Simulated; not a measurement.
**Sn2SeO (built on the sites of a database entry of SnO): phonon inputs changed**

Wanted: the effect of changed and faulty phonon settings on Sn2SeO (built on the sites of a database entry of SnO).

Program: an electronic-structure code. Level of theory: DFT PBEsol, scalar-relativistic, plane waves, PseudoDojo norm-conserving pseudopotentials. Results are calculated unless marked as measured.

Most raw output is cut from this account.

The structure was built from a prototype and need not be the compound's stable phase.

## Step 1: The structure

It takes space group P-4m2 (No. 115, tetragonal). The conventional cell has a = 4.437 Å, b = 4.437 Å, c = 4.571 Å, α = 90.00°, β = 90.00°, γ = 90.00°. Nearest to Sn lie 2 Se at 2.59 Å and 2 O at 2.59 Å. Se has 4 Sn at 2.59 Å nearest. Nearest to O lie 4 Sn at 2.59 Å. Farther neighbours and most contacts between anions are not listed.

## Step 2: Zone-centre response

The cell comes from relaxations at this level that are not shown. The zone centre is the only wavevector solved here; it holds the modes that light can see, as far as symmetry allows. No field response is asked, since the mesh shows no gap.

input.yaml

```yaml
crystal:
  lattice:
    - [4.4371263411, 0.0, 0.0]
    - [0.0, 4.4371263411, 0.0]
    - [0.0, 0.0, 4.5707359328]
  atoms:
    - { symbol: Sn, position: [0.5, 0.0, 0.2931417127] }
    - { symbol: Sn, position: [0.0, 0.5, 0.7068582873] }
    - { symbol: Se, position: [0.0, 0.0, 0.0] }
    - { symbol: O, position: [0.5, 0.5, 0.0] }
kpoints:
  mp_grid: { grid: [12, 12, 12] }
hamiltonian:
  xc: pbesol
  pseudopotentials: { kind: nc, accuracy: standard }
scf:
  occupations: { method: methfessel_paxton, width: 0.2 }
output:
  eigenvalues: true
phonons:
  method: dfpt
```

Started as:

```sh
> dft run input.yaml --threads 8 --pin off --max-ram 14336MiB --backend cpu --events-out ev --progress --plain --runs-dir out
```

Run time: 6.5 min. Hardware: 8 threads of Arm Neoverse V2, shared host; peak memory 9.7 GiB; 52 min of CPU time.

Numbers from this step:

| Property | Result |
| --- | --- |
| volume per atom | 22.50 Å³ |
| gap on the k-mesh | 0 eV |
| sum-rule residual before enforcement | 7.01e-5 eV/Å² |
| point group | -42m |
| highest optical mode at the zone centre (no LO-TO term) | 224.8 cm⁻¹ |
| lowest optical zone-centre mode | -150.1 cm⁻¹ |

Patterns of degenerate modes are one choice out of their space. Modes at Γ, with each element's share of the kinetic energy (negative means imaginary):

```
mode  frequency (cm⁻¹)  symmetry  Sn %  Se %  O %
   1            -150.1         E    56     9   35
   2            -150.1         E    56     9   35
   3               0.0  acoustic    71    24    5
   4               0.0  acoustic    71    24    5
   5               0.0  acoustic    71    24    5
   6             136.7        A1   100     0    0
   7             140.4         E    33     7   59
   8             140.4         E    33     7   59
   9             164.7        B2     6     0   94
  10             202.0        B2    23    76    1
  11             224.8         E    39    60    1
  12             224.8         E    39    60    1
```

Displacements in mode 1 (-150.1 cm⁻¹), the largest set to 1:
```
Sn1  0.00  0.44  0.00
Sn2  0.00 -0.15  0.00
Se3  0.00 -0.23  0.00
O4   0.00 -1.00  0.00
```

Displacements in mode 7 (140.4 cm⁻¹), the largest set to 1:
```
Sn1  0.01  0.18  0.00
Sn2  0.00 -0.21  0.00
Se3  0.00 -0.16  0.00
O4  -0.03  1.00  0.00
```

Before it was imposed, the acoustic sum rule was missed by 7.0e-5 eV/Å². Small misses are needed for a sound result but don't prove that mesh and cutoff are converged. The lowest optical mode is imaginary, 150.1i cm⁻¹, so the energy falls along it.

## Step 3: Test: finite displacements in a 5×5×5 supercell

The change under test: finite displacements in a 5×5×5 supercell. Against the base run the input also has a cap on SCF iterations.

input.yaml, the sections that differ from step 2:

```yaml
scf:
  occupations: { method: methfessel_paxton, width: 0.2 }
  max_iter: 50
phonons:
  method: fd
  supercell: [5, 5, 5]
  temperatures: { t_max: 1000, t_step: 50 }
  qpath:
    path:
      - [[0.0, 0.0, 0.0], [0.0, 0.5, 0.0], [0.5, 0.5, 0.0], [0.0, 0.0, 0.0], [0.0, 0.0, 0.5], [0.0, 0.5, 0.5], [0.5, 0.5, 0.5], [0.0, 0.0, 0.5]]
      - [[0.0, 0.5, 0.0], [0.0, 0.5, 0.5]]
      - [[0.5, 0.5, 0.0], [0.5, 0.5, 0.5]]
    npoints: 10
# crystal, kpoints, hamiltonian, output: as in step 2
```

Elapsed: 0.02 s, on 8 threads; peak memory 0.031 GiB.

The program refused the input before any cycle.

The program's message: “Error: 3 input errors — fix all and re-run
  1. invalid value for `phonons.supercell`: axis 0: the count 5 must divide kpoints.mp_grid.grid dimension 12 — the displaced supercells solve the k-mesh fol …”

The fault put into the input: a supercell that doesn't divide the k mesh.

## Step 4: Test: a typed displacement of 0.03 Å

The change under test: a typed displacement of 0.03 Å. A short step drowns in force noise and a long one picks up anharmonic terms. Against the base run the input also has finite displacements, to which this key belongs, in place of linear response, in the unit cell.

input.yaml, the sections that differ from step 3:

```yaml
scf:
  occupations: { method: methfessel_paxton, width: 0.2 }
phonons:
  method: fd
  supercell: [1, 1, 1]
  amplitude: 0.03
# crystal, kpoints, hamiltonian, output: as in step 3
```

Run time: 5.4 min. Hardware: 8 threads; peak memory 4.2 GiB.

The run was cut off at the time limit after its SCF cycle had converged; no result of it is taken.

## Step 5: What came out

```yaml
highest_optical_mode_at_the_zone_centre_no_lo_to_term_base: 225 cm⁻¹
lowest_optical_zone_centre_mode_base: -150 cm⁻¹
```

**Reading.** With finite displacements in a 5×5×5 supercell the run was refused at the start: a supercell that doesn't divide the k mesh. With a typed displacement of 0.03 Å the run was stopped at its time limit after 321 s, which says nothing on the setting. The base run itself has imaginary modes: it ran to its end, but the structure is not a minimum. With no gap, or one that is small against the smearing, the frequencies hang on the k mesh and the smearing, most of all near Kohn anomalies. A semilocal functional can close a gap that the real compound would have, so the metallic treatment may be an artefact of the level. Spin-orbit coupling is left out, which can matter for the heavy elements here. The starting cell was built on a prototype and not taken from a measurement, so the phase need not exist. These are harmonic frequencies at zero temperature: anharmonic shifts, linewidths and thermal expansion are left out.

[Logs are printed without paths, hosts, clocks, repeated set-up lines and the standing remarks that a program may print on its own settings, such as how far it seeks lower states.]

[Hosts, paths, dates, database ids (printed as entryN), source tags and the programs' standing remarks are cut or masked in the printed files.]
